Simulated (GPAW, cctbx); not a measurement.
# By hand: from a DFT structure factor to an extinction distance in MnTlCl3

MnTlCl3, Pm-3m (no. 221), a = 5.0594 Å, b = 5.0594 Å, c = 5.0594 Å, α = 90.00°, β = 90.00°, γ = 90.00°.

| atom | mult. | x | y | z |
| --- | --- | --- | --- | --- |
| Tl1 | 1 | 0 | 0 | 0 |
| Mn1 | 1 | 1/2 | 1/2 | 1/2 |
| Cl1 | 3 | 0 | 1/2 | 1/2 |

The structure was built from the perovskite structure type, with a starting volume within about 10 % of a database entry's, and then relaxed; it need not be the stable form.

A DFT run (GPAW, PBE, 450 eV, 4×4×4 k-points, Fermi–Dirac width 0.05 eV, spin-polarised) gives the static X-ray structure factor of 011 as 80.678 e for the conventional cell; superposed free atoms give 80.895 e. **Problem.** Find the Fourier component V of the crystal potential and the two-beam extinction distance at 200 kV in both cases.

**1. Geometry**

The cell volume is Ω = 129.51 Å³ and d(011) = 3.5775 Å, so g = 1/d = 0.2795 Å⁻¹.

**2. The nuclei**

Electrons feel nuclei as well as electrons, so the nuclear charges are summed with the same phases.

Phase sums Σ exp(2πi h·x), turned so that the total is real and positive: Tl +1.000, Mn +1.000, Cl -1.000. Then F_Z = 81 × (+1.000) + 25 × (+1.000) + 17 × (-1.000) = 89.00 e. The electron term has the same sign for this reflection.

**3. Mott–Bethe**

Poisson's equation, term by term, gives V = (e/4πε₀)(F_Z − F)/(πΩg²), with e/4πε₀ = 14.3996 V Å.

The prefactor is 14.3996 × 3.5775²/(π × 129.51) = 0.45295 V per electron. Free atoms: (89.00 − 80.895) × 0.45295 = 3.671 V. Crystal: (89.00 − 80.678) × 0.45295 = 3.769 V. F changes by -0.27 % and V by +2.7 %: the same 0.22 e is measured against F_Z − F = 8.1 e in place of F = 80.9 e.

**4. Extinction distance**

In the two-beam case ξ = 1/(λU) with U = 2γm₀eV/h², that is ξ = 150.41 V Å²/(γλV).

At 200 kV, λ = 0.02508 Å and γ = 1.3914. Free atoms: ξ = 1174 Å. Crystal: ξ = 1143 Å. The thickness fringes go as sin²(πt/ξ), so the two patterns slip by a quarter of a period when t|1/ξ₁ − 1/ξ₀| = 1/4, at t ≈ 1096 nm, thicker than usual samples. Thermal motion, absorption and many-beam coupling, left out here, change a real pattern.

**5. Answer**

V(011) is 3.77 V against 3.67 V, and ξ is 1143 against 1174 Å. Limits: static atoms, two beams; a ferromagnetic start is the only order tried, and the real ground state may be antiferromagnetic or insulating; no Hubbard U on Mn.

Run times and hardware (MnTlCl3), on shared hosts:

| program | run | level | atoms | k-mesh | cutoff | hardware | wall time |
| --- | --- | --- | --- | --- | --- | --- | --- |
| GPAW | relaxation | PBE, spin-polarised | 5 | 3×3×3 | 570 eV | 4 MPI ranks of Intel Xeon Platinum 8375C at 2.90GHz (Ice Lake) | 28 s |
| GPAW | SCF and density | PBE, spin-polarised | 5 | 4×4×4 | 450 eV | 4 MPI ranks of Intel Xeon Platinum 8375C at 2.90GHz (Ice Lake) | 13 s |
| cctbx | structure factors | – | – | – | – | 1 thread of Intel Xeon Platinum 8375C at 2.90GHz (Ice Lake) | 0.23 s |

Each time is that of one step. Some steps read the files of earlier runs, which need not all be listed here.
